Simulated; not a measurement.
# Quasiparticle gap of SnS2/SnS2 (1T multilayer)

How far does one-shot GW move the PBE gap of SnS2/SnS2 (1T multilayer)?

Program: an electronic-structure code. Level of theory: PBE, then G0W0 on it, plane waves, PAW. Results are calculated unless marked as measured.

## 1. The structure

The cell holds 6 atoms: 2 Sn and 4 S. Its edges and angles: a = 3.700 Å, b = 3.700 Å, c = 44.800 Å, α = 90.0°, β = 90.0°, γ = 120.0°. Regions: layer 1 (SnS2), 3 atoms (1 Sn and 2 S); layer 2 (SnS2), 3 atoms (1 Sn and 2 S). Vacuum lies along c.

The start is a generated structure, not a measured one. At the settings of the band run the largest force is still 0.09 eV/Å. The Coulomb interaction is cut off across the vacuum.

## 2. Relaxation

The structure is relaxed first.

This step: DFT, PBE-D3(BJ), plane waves, PAW; PAW set soft_1.

input.yaml reads:

```yaml
crystal:
  lattice:
    - [3.7, 0.0, 0.0]
    - [-1.85, 3.204293994, 0.0]
    - [0.0, 0.0, 44.8]
  atoms:
    - { symbol: Sn, position: [0.0, 0.0, 0.4341517857] }
    - { symbol: S, position: [0.3333333333, 0.6666666667, 0.4665178572] }
    - { symbol: S, position: [0.6666666667, 0.3333333333, 0.4017857142] }
    - { symbol: Sn, position: [0.0, 0.0, 0.5658482143] }
    - { symbol: S, position: [0.3333333333, 0.6666666667, 0.5982142858] }
    - { symbol: S, position: [0.6666666667, 0.3333333333, 0.5334821428] }
  periodic: [true, true, false]
kpoints:
  mp_grid: { grid: [6, 6, 1] }
hamiltonian:
  xc: pbe
  dispersion: d3bj
  pseudopotentials: { kind: paw, paw: { folder: soft_1 } }
scf:
  occupations: { method: fermi_dirac, width: 0.02 }
relax:
  f_tol: 0.01
  max_steps: 100
  cell: {}
```

Launch:

```sh
$ dft run input.yaml --threads 3 --pin off --max-ram 92160MiB --backend cuda --events-out ev --progress --plain --runs-dir out --devices 1 --max-vram 13GiB
```

Numbers of over 12 decimals in the logs are rounded to 6 here.

Log:

```text
GPUs: using 1 of 1 available (devices: 1).
Engine: dft, x86_64-unknown-linux-gnu
Pseudopotentials: kind: paw
Pseudopotential: Sn, paw, valence charge 14, recommended cutoff 420 eV (normal), soft_1/Sn.paw
Pseudopotential: S, paw, valence charge 6, recommended cutoff 420 eV (normal), soft_1/S.paw
Functional definition: PBE
  parameter kappa = 0.804
  parameter beta = 0.066725
  exchange = pbe_x(kappa = kappa, mu = beta*pi^2/3)
  correlation = pbe_c(beta = beta)
device memory: the entry about to start is reckoned to put 4.4 GiB on a device that reports 44.2 GiB free (of which the cap on the GPU budget leaves the run 13.0 GiB)
GPU FFT provider: cuFFT
GPU libraries: cuBLAS 13.8.2, cuFFT 12.4.0, cuSOLVER 12.3.4
Crystal: 6 atoms, lattice volume = 531.144 Å³
Basis set: ecut = 420 eV, 10433 PW (Γ), exchange–correlation on 50×50×600 points (8 copies of the dense FFT grid, shifted against one another)
Bands: 32, of which v1, the nominal top of the filled ones, is band 26 counted from 1 (25 counted from 0)
Symmetry: 12 space group operations
Space group: P-3m1 (ITA 164), of the structure as read, at distance tolerance 8.1e-5 Å
k-points: 7 of 36
Non-local potential: Sn, projectors of the file, l = 0: 2, l = 1: 2, l = 2: 2, l = 3: 1
Non-local potential: S, projectors of the file, l = 0: 2, l = 1: 2, l = 2: 1
PAW form: soft (Blöchl's): semilocal exchange-correlation on the pseudo side does not see the compensation charge
PAW one-centre angular grid: Sn, 590 points (default); XC on 64 Gauss nodes
PAW one-centre angular grid: S, 110 points (default); XC on 64 Gauss nodes
Initial density: superposition of atomic densities (neutral atoms: chi_scale 0, normalization atom)
Initial wavefunctions: pseudopotential atomic-orbital guess
GPU buffer pool allocated for 187500 grid points (all kernels)
GPU transforms: local potential and band sums: pruned to the plane-wave sphere, on 25×25×300
Functional: x = pbe(κ = 0.804, μ = 0.219515), c = pbe(β = 0.066725)
SCF iter   1: F=—  HF=-15661.737911 eV  |F-HF|=—  |Δ(HF+E_count)|=         —  Δρ=2.08e-2  dr2=3.64e0  ethr=3.10e-3  ⟨swp⟩=18.1  Hψ=1931  notcnv=0
preconditioner: auto → Resta (q_TF=auto, 1.852 Å⁻¹)  ε∞=1.6  [insulator: Δε(μ)=2.101 eV  Ē_g=15.133 eV  σ=0.020 eV  W_gap=1.00  n_scr=26 (ndim 8)  ℏωp=11.6 eV  f_vac=0.718  D(μ)=0.00/eV (n_scr^D=0)  ε∞_Penn≈1.6  vacuum switching on, ρ_ref=1.7e-2 e/Å³]
SCF iter   2: F=—  HF=-15660.721591 eV  |F-HF|=—  |Δ(HF+E_count)|=    1.02e0  Δρ=8.63e-3  dr2=3.39e-1  ethr=3.10e-3  ⟨swp⟩=5.0  Hψ=629  notcnv=0  defer=13
SCF iter   3: F=—  HF=-15660.677545 eV  |F-HF|=—  |Δ(HF+E_count)|=   4.40e-2  Δρ=4.14e-3  dr2=6.28e-2  ethr=6.52e-4  ⟨swp⟩=3.9  Hψ=450  notcnv=0  defer=13
SCF iter   4: F=—  HF=-15660.678162 eV  |F-HF|=—  |Δ(HF+E_count)|=   6.17e-4  Δρ=1.00e-3  dr2=5.01e-3  ethr=1.21e-4  ⟨swp⟩=3.4  Hψ=455  notcnv=0  defer=13
SCF iter   5: F=—  HF=-15660.679280 eV  |F-HF|=—  |Δ(HF+E_count)|=   1.12e-3  Δρ=3.70e-4  dr2=5.50e-3  ethr=9.64e-6  ⟨swp⟩=3.4  Hψ=480  notcnv=0  defer=13
SCF iter   6: F=—  HF=-15660.678770 eV  |F-HF|=—  |Δ(HF+E_count)|=   5.10e-4  Δρ=1.55e-4  dr2=6.78e-4  ethr=9.64e-6  ⟨swp⟩=3.0  Hψ=330  notcnv=0  defer=13
SCF iter   7: F=—  HF=-15660.678606 eV  |F-HF|=—  |Δ(HF+E_count)|=   1.63e-4  Δρ=4.47e-5  dr2=3.04e-5  ethr=1.30e-6  ⟨swp⟩=2.1  Hψ=277  notcnv=0  defer=13
SCF iter   8: F=—  HF=-15660.678646 eV  |F-HF|=—  |Δ(HF+E_count)|=   4.02e-5  Δρ=1.23e-5  dr2=2.04e-6  ethr=5.84e-8  ⟨swp⟩=3.4  Hψ=488  notcnv=0  defer=13
SCF iter   9: F=-15660.678647 eV  HF=-15660.678647 eV  |F-HF|=1.15e-8  |Δ(HF+E_count)|=   2.64e-7  Δρ=2.68e-6  dr2=2.95e-8  ethr=1.92e-10  ⟨swp⟩=6.3  Hψ=1387  notcnv=0
SCF 1 converged in 9 iterations: F = -15660.678647 eV  dr2 = 2.95e-8
  greatest PAW one-centre occupation: 0.993 electrons in one spin orbital (limit 2), on the Sn atom at site 3 (counted from 0), in its partial waves of l = 2
relax step   1: F+E_penalty+E_count = -15660.67864666 eV  Δ(F+E_penalty+E_count) = +0.000e0 eV  max|allowed force component| = 2.328e-1 eV/Å  Δτ_max = 0.0000 Å  P = -0.809 N/m  Ω = 531.144 Å³  fix = [c, alpha, beta]  reactions: c +0.000 N/m  (9 SCF iters, dr2 threshold 1.00e-7 eV, accepted)
[...]
relax step   2: F+E_penalty+E_count = -15660.63733896 eV  Δ(F+E_penalty+E_count) = +4.131e-2 eV  max|allowed force component| = 5.492e-1 eV/Å  Δτ_max = 0.1916 Å  P = +0.211 N/m  Ω = 513.877 Å³  energy of the carried Pulay correction = +3.569e-4 eV  fix = [c, alpha, beta]  (8 SCF iters, dr2 threshold 6.00e-7 eV, rejected (line search))
[...]
relax step   3: F+E_penalty+E_count = -15660.69922704 eV  Δ(F+E_penalty+E_count) = -2.058e-2 eV  max|allowed force component| = 1.737e-2 eV/Å  Δτ_max = 0.0531 Å  P = -0.408 N/m  Ω = 524.077 Å³  energy of the carried Pulay correction = +1.447e-4 eV  fix = [c, alpha, beta]  reactions: c -0.000 N/m  (12 SCF iters, accepted)
[...]
relax step   4: F+E_penalty+E_count = -15660.69991310 eV  Δ(F+E_penalty+E_count) = -6.861e-4 eV  max|allowed force component| = 2.118e-2 eV/Å  Δτ_max = 0.0153 Å  P = +0.249 N/m  Ω = 521.155 Å³  energy of the carried Pulay correction = +2.051e-4 eV  fix = [c, alpha, beta]  reactions: c +0.000 N/m  (8 SCF iters, dr2 threshold 1.18e-7 eV, accepted)
[...]
relax step   5: F+E_penalty+E_count = -15660.70010724 eV  Δ(F+E_penalty+E_count) = -1.941e-4 eV  max|allowed force component| = 1.698e-3 eV/Å  Δτ_max = 0.0089 Å  P = -0.012 N/m  Ω = 522.408 Å³  energy of the carried Pulay correction = +1.791e-4 eV  fix = [c, alpha, beta]  reactions: c -0.000 N/m  (6 SCF iters, dr2 threshold 4.40e-8 eV, accepted)
[...]
relax step   6: F+E_penalty+E_count = -15660.69993728 eV  Δ(F+E_penalty+E_count) = +1.700e-4 eV  max|allowed force component| = 1.693e-3 eV/Å  Δτ_max = 0.0000 Å  P = -0.013 N/m  Ω = 522.408 Å³  fix = [c, alpha, beta]  reactions: c -0.000 N/m  stress off target by 1.27e-2 N/m on what of the cell is left free  SCF on the basis re-selected at this cell (its energy is not comparable with the rows above)  (7 SCF iters)
basis re-selected at this cell: Δ(F+E_penalty+E_count) = +1.700e-4 eV, ΔP = -0.001 N/m vs the last step (what re-selecting the basis moved, of the pressure what is left beyond the Pulay correction that the steps carried, after the strain that the cell walked since its last selection, with what the two solves' SCF thresholds leave and, on support functions, any second-order correction that the steps lacked; it is no m [...]
SCF converged after 7 iterations
Free energy (F): -15660.699937 eV
Harris-Foulkes:  -15660.699937 eV  (|F-HF|=1.86e-10)
Internal energy: -15660.699937 eV  (E = F + TS)
E sigma→0 (E₀):  -15660.699937 eV
Fermi energy:    -5.971487 eV
--- Per-component energies (eV) ---
  E_band       = -918.569701
  E_kinetic    = 757.797231
  E_local      = -163006.357919  (includes V_loc(G=0)·N_el)
  E_nonlocal   = 428.751049
  E_hartree    = 81041.120894
  E_xc         = -604.570785
  E_vxc        = -488.045485  (∫ρ·V_xc dr)
  E_paw        = -11178.214809  (= ΣΔE_a)
  E_vpaw       = -692.956999  (= ΣTr[D̂ρ^β])
  E_aug_tail   = 0.000588  (compensation charges beyond the density's cutoff)
  E_ewald      = 76902.440617
  E_disp       = -1.666803  (pairwise vdW)
  E_smearing   = -0.000000  (= −TS)
  E_closure    = 0.000000  (closes the sum)
  Σ components = -15660.699937   (vs F -15660.699937, Δ=0.00e0)
--- Forces (eV/Å), atoms counted from 1 ---
  atom   1  Sn    -0.00000000    -0.00000000     0.00145732
  atom   2  S      0.00000000    -0.00000000    -0.00169344
  atom   3  S      0.00000000     0.00000000    -0.00169014
  atom   4  Sn     0.00000000     0.00000000    -0.00145732
  atom   5  S      0.00000000    -0.00000000     0.00169014
  atom   6  S      0.00000000     0.00000000     0.00169344
  max |Σ_I F_I| component: 3.61e-17 eV/Å
--- 2D stress c σ (N/m, compression-positive) ---
       -0.012661      -0.000000      -0.000000
       -0.000000      -0.012661      -0.000000
       -0.000000      -0.000000      -0.000000
  P = ½ c Tr σ = -0.0127 N/m
--- Band table (eV; the first three rows and the last of 7) ---
  k-point 0: bands = [... 22 lower, -6.9276, -6.9276, -6.8513, -6.8513, -4.5600, -3.9086, -2.9591, -2.9228, ... 2 higher]
  k-point 1: bands = [... 22 lower, -7.6883, -6.9202, -6.8654, -6.7395, -3.9406, -3.7450, -2.1458, -1.9347, ... 2 higher]
  k-point 2: bands = [... 22 lower, -7.4796, -7.0595, -7.0506, -6.8640, -4.8181, -4.5408, -1.9033, -1.7706, ... 2 higher]
  k-point 6: bands = [... 22 lower, -7.7313, -7.7313, -7.1411, -7.1411, -4.4157, -3.8543, -0.9772, -0.9772, ... 2 higher]
--- Relaxed structure (5 steps of the walk, 4 accepted, 1 SCFs on fresh bases) ---
  F+E_penalty+E_count = -15660.69993728 eV   max|allowed force component| = 1.693e-3 eV/Å   (the final SCF, on the basis selected at the relaxed cell)
  cell:  # Å, volume = 522.4084 Å³
    - [3.669448, 0.0, 0]
    - [-1.834724, 3.177835, 0]
    - [0, 0, 44.8]
  atoms:
    - { symbol: Sn, position: [0, 0, 0.435221] }
    - { symbol: S, position: [0.333333, 0.666667, 0.468232] }
    - { symbol: S, position: [0.666667, 0.333333, 0.402159] }
    - { symbol: Sn, position: [0, 0, 0.564779] }
    - { symbol: S, position: [0.333333, 0.666667, 0.597841] }
    - { symbol: S, position: [0.666667, 0.333333, 0.531768] }
```

It took 26 s on 1 × NVIDIA H100 80GB HBM3 (shared by 6 runs) with 3 threads of AMD EPYC 7R13 (Zen 3), shared host; peak memory 1 GiB.

The steps of the relaxation:

| step | energy less that of the first step (eV) | largest force component (eV/Å) | volume (Å³) |
| --- | --- | --- | --- |
| 1 | 0.0000 | 0.2328 | 531.14 |
| 2 | 0.0413 | 0.5492 | 513.88 |
| 3 | -0.0206 | 0.0174 | 524.08 |
| 4 | -0.0213 | 0.0212 | 521.15 |
| 5 | -0.0215 | 0.0017 | 522.41 |
| 6* | -0.0213 | 0.0017 | 522.41 |

Relaxation steps marked * repeat the geometry before them on a plane-wave basis chosen anew for their cell, so energy and pressure can jump there. Relaxation step 2 was tried and not accepted.

Forces are held to the 12 operations that the run works with; a distortion that breaks them can't arise in this run.

| cell as run | before | after | change |
| --- | --- | --- | --- |
| a (Å) | 3.700 | 3.669 | -0.8 % |
| b (Å) | 3.700 | 3.669 | -0.8 % |

The atoms that moved most (Å, along periodic axes as changes of fractional coordinates times the final cell, across vacuum about the mean position):

| atom | dx | dy | dz | length |
| --- | --- | --- | --- | --- |
| S6 | 0.000 | 0.000 | -0.077 | 0.077 |
| S2 | 0.000 | 0.000 | 0.077 | 0.077 |
| Sn4 | 0.000 | 0.000 | -0.048 | 0.048 |
| Sn1 | 0.000 | 0.000 | 0.048 | 0.048 |
| S3 | 0.000 | 0.000 | 0.017 | 0.017 |
| S5 | 0.000 | 0.000 | -0.017 | 0.017 |

Final coordinates:

```xyz
6
Lattice="3.6694 0.0000 0.0000 -1.8347 3.1778 0.0000 0.0000 0.0000 44.8000" Properties=species:S:1:pos:R:3
Sn    0.0000    0.0000   19.4979
S     0.0000    2.1186   20.9768
S     1.8347    1.0593   18.0167
Sn    0.0000    0.0000   25.3021
S     0.0000    2.1186   26.7833
S     1.8347    1.0593   23.8232
```

The program's warnings for this run: band table not solved further.

## 3. Bands along the symmetry lines

Levels along a band path and on the mesh show where this functional puts the band edges.

This step: DFT, PBE, plane waves, PAW; PAW set soft_1.

The cell differs from the one that the last finished run ended in (c 44.800 → 40.700 Å).

input.yaml reads:

```yaml
crystal:
  lattice:
    - [3.6694479733, 0.0, 0.0]
    - [-1.8347239866, 3.1778351627, 0.0]
    - [0.0, 0.0, 40.7]
  atoms:
    - { symbol: Sn, position: [0.0, 0.0, 0.4286956786] }
    - { symbol: S, position: [0.3333333333, 0.6666666667, 0.4650319667] }
    - { symbol: S, position: [0.6666666667, 0.3333333333, 0.3923029132] }
    - { symbol: Sn, position: [0.0, 0.0, 0.5713043214] }
    - { symbol: S, position: [0.3333333333, 0.6666666667, 0.6076970868] }
    - { symbol: S, position: [0.6666666667, 0.3333333333, 0.5349680333] }
  periodic: [true, true, false]
kpoints:
  mp_grid: { grid: [6, 6, 1] }
  band_path:
    path:
      - [0, 0, 0]
      - [0.5, 0, 0]
      - [0.3333333333333, 0.3333333333333, 0]
      - [0, 0, 0]
    npoints: 10
hamiltonian:
  xc: pbe
  pseudopotentials: { kind: paw, paw: { folder: soft_1 } }
scf:
  occupations: { method: fermi_dirac, width: 0.02 }
  n_extra_bands: 6
output:
  eigenvalues: true
  forces: true
  stress: true
  write_density: true
  write_potential: true
  elf: true
  volumetric_format: npy
```

Log:

```text
[...]
GPUs: using 1 of 1 available (devices: 1).
[...]
GPU FFT provider: cuFFT
GPU libraries: cuBLAS 13.8.2, cuFFT 12.4.0, cuSOLVER 12.3.4
Crystal: 6 atoms, lattice volume = 474.599 Å³
Basis set: ecut = 420 eV, 9221 PW (Γ), exchange–correlation on 50×50×576 points (8 copies of the dense FFT grid, shifted against one another)
Bands: 32, of which v1, the nominal top of the filled ones, is band 26 counted from 1 (25 counted from 0)
Symmetry: 12 space group operations
[...]
k-points: 7 of 36
[...]
GPU buffer pool allocated for 180000 grid points (all kernels)
[...]
SCF iter   1: F=—  HF=-15660.062102 eV  |F-HF|=—  |Δ(HF+E_count)|=         —  Δρ=2.18e-2  dr2=3.57e0  ethr=3.10e-3  ⟨swp⟩=18.1  Hψ=1928  notcnv=0
[...]
SCF iter  11: F=-15659.033128 eV  HF=-15659.033128 eV  |F-HF|=1.18e-8  |Δ(HF+E_count)|=   1.23e-7  Δρ=1.55e-6  dr2=1.51e-8  ethr=1.92e-10  ⟨swp⟩=28.9  Hψ=3094  notcnv=0
SCF 1 converged in 11 iterations: F = -15659.033128 eV  dr2 = 1.51e-8
[...]
NSCF: frozen V_eff on 31 k-points
SCF converged after 11 iterations
Free energy (F): -15659.033128 eV
[...]
Internal energy: -15659.033128 eV  (E = F + TS)
E sigma→0 (E₀):  -15659.033128 eV
Fermi energy:    -5.971483 eV
[...]
--- Forces (eV/Å), atoms counted from 1 ---
  atom   1  Sn    -0.00000000     0.00000000    -0.06693036
  atom   2  S     -0.00000000     0.00000000    -0.02512756
  atom   3  S      0.00000000    -0.00000000    -0.08854441
  atom   4  Sn     0.00000000    -0.00000000     0.06693036
  atom   5  S     -0.00000000     0.00000000     0.08854441
  atom   6  S      0.00000000    -0.00000000     0.02512756
  max |Σ_I F_I| component: 3.56e-17 eV/Å
--- 2D stress c σ (N/m, compression-positive) ---
        2.416338      -0.000000       0.000000
       -0.000000       2.416338       0.000000
        0.000000       0.000000       0.000000
  P = ½ c Tr σ = 2.4163 N/m
--- Band table (eV; the first three rows and the last of 7) ---
  k-point 0: bands = [... 22 lower, -6.9276, -6.9276, -6.8513, -6.8513, -4.5600, -3.9085, -2.9592, -2.9228, ... 2 higher]
  k-point 1: bands = [... 22 lower, -7.6883, -6.9201, -6.8653, -6.7394, -3.9406, -3.7450, -2.1458, -1.9347, ... 2 higher]
  k-point 2: bands = [... 22 lower, -7.4796, -7.0595, -7.0505, -6.8640, -4.8181, -4.5408, -1.9033, -1.7706, ... 2 higher]
  k-point 6: bands = [... 22 lower, -7.7313, -7.7313, -7.1411, -7.1411, -4.4157, -3.8543, -0.9773, -0.9773, ... 2 higher]
```

Run time: 9 s. Hardware: 1 × NVIDIA H100 80GB HBM3 (shared by 6 runs) with 3 threads; peak memory 1.1 GiB; 16 s of CPU time.

In the SCF lines HF is the Harris–Foulkes energy and dr2 the Hartree energy of the density residual, in eV; the loop may stop once dr2 is under the threshold and the program's other checks hold. Hψ counts applications of the Hamiltonian.

This step gave:

```
filled bands                    : 26
gap                             : 1.519 eV
valence top at                  : k = (0.150, 0.000, 0.000)
conduction bottom at            : M
least direct gap                : 1.734 eV
cell height                     : 40.70 Å
thickness between outer atoms   : 8.767 Å
ionisation potential (top face) : 6.739 eV
electron affinity (top face)    : 5.220 eV
```

Over mesh and path the gap is 1.519 eV, from k = (0.150, 0.000, 0.000) to k = (0.500, 0.000, 0.000). The least direct gap found is 1.734 eV, at k = (0.500, 0.000, 0.000).

The electronic bands at the labelled points (eV, zero at the top of the highest nominally filled band):

| point | band 23 | band 24 | band 25 | band 26 | band 27 | band 28 | band 29 | band 30 |
| --- | --- | --- | --- | --- | --- | --- | --- | --- |
| Γ | -0.19 | -0.19 | -0.11 | -0.11 | 2.18 | 2.83 | 3.78 | 3.82 |
| halfway | -0.89 | -0.21 | -0.21 | -0.05 | 2.37 | 2.70 | 4.81 | 5.05 |
| M | -0.70 | -0.50 | -0.42 | -0.21 | 1.52 | 1.67 | 4.65 | 4.77 |
| halfway | -0.96 | -0.79 | -0.53 | -0.30 | 2.23 | 2.36 | 5.53 | 5.75 |
| K | -0.99 | -0.99 | -0.40 | -0.40 | 2.32 | 2.88 | 5.76 | 5.76 |
| halfway | -0.96 | -0.81 | -0.46 | -0.04 | 2.82 | 2.83 | 5.47 | 5.59 |
| Γ | -0.19 | -0.19 | -0.11 | -0.11 | 2.18 | 2.83 | 3.78 | 3.82 |

Electrostatic potential energy in the ca plane at fractional y = 0.000, with atoms of Sn within 0.2 Å of it. With pseudopotentials it is smooth inside the atoms' cores, unlike the true potential.

Ten even steps from '0' (-33 eV) to '9' (0 eV), each cell a mean:
```
99999999999999999999860386047999999986038603
99999999999999999999873000168999999987300016
99999999999999999999887534678899999988753467
99999999999999999998888877888899999888887788
99999999999999999998778888887789999877888888
99999999999999999998788888887889999878888888
99999999999999999998887666788899999888766678
99999999999999999999885201478999999988520147
99999999999999999999871042058999999987104205
99999999999999999999860598037999999986059813
```
Columns run along c (16.0 Å, from fractional 0.21 to 0.61 of the cell; values clipped at the 3rd and 97th percentile), rows up along a (3.7 Å). Atoms in or near the plane, at fractional coordinates: Sn at (0.43, 0.00), Sn at (0.57, 0.00).

ELF in the ca plane at fractional y = 0.000, with atoms of Sn within 0.2 Å of it. It is the smooth field of the valence electrons, not physical close to the nuclei.

Values, 6 rows by 16 columns, each cell a mean:
```
0.00 0.00 0.00 0.00 0.00 0.00 0.03 0.17 0.14 0.14 0.17 0.02 0.04 0.20 0.10 0.18
0.00 0.00 0.00 0.00 0.00 0.04 0.28 0.49 0.29 0.30 0.48 0.16 0.24 0.48 0.26 0.34
0.00 0.00 0.00 0.00 0.00 0.13 0.59 0.72 0.35 0.36 0.72 0.31 0.45 0.70 0.27 0.45
0.00 0.00 0.00 0.00 0.00 0.10 0.53 0.69 0.35 0.35 0.69 0.28 0.41 0.67 0.28 0.44
0.00 0.00 0.00 0.00 0.00 0.02 0.16 0.36 0.25 0.25 0.35 0.10 0.15 0.36 0.22 0.28
0.00 0.00 0.00 0.00 0.00 0.00 0.02 0.14 0.11 0.11 0.14 0.01 0.02 0.18 0.06 0.15
```
Columns run along c (16.0 Å, from fractional 0.21 to 0.61 of the cell), rows up along a (3.7 Å). Atoms in or near the plane, at fractional coordinates: Sn at (0.43, 0.00), Sn at (0.57, 0.00).

(Continued in part 2 of 2.)

[Paths, hosts, dates, memory and timing lines, banners, echoed tables and standing remarks are left out of the program output.]

[Logs are printed without paths, hosts, clocks, repeated set-up lines and the standing remarks that a program may print on its own settings, such as how far it seeks lower states.]

[Runs of the session that timed out or met a known fault of the program may be left out.]

[Cells called generated may have been cut or substituted from an entry of the Crystallography Open Database or the Materials Project.]

[Hosts, paths, dates, database ids (printed as entryN), source tags and the programs' standing remarks are cut or masked in the printed files.]
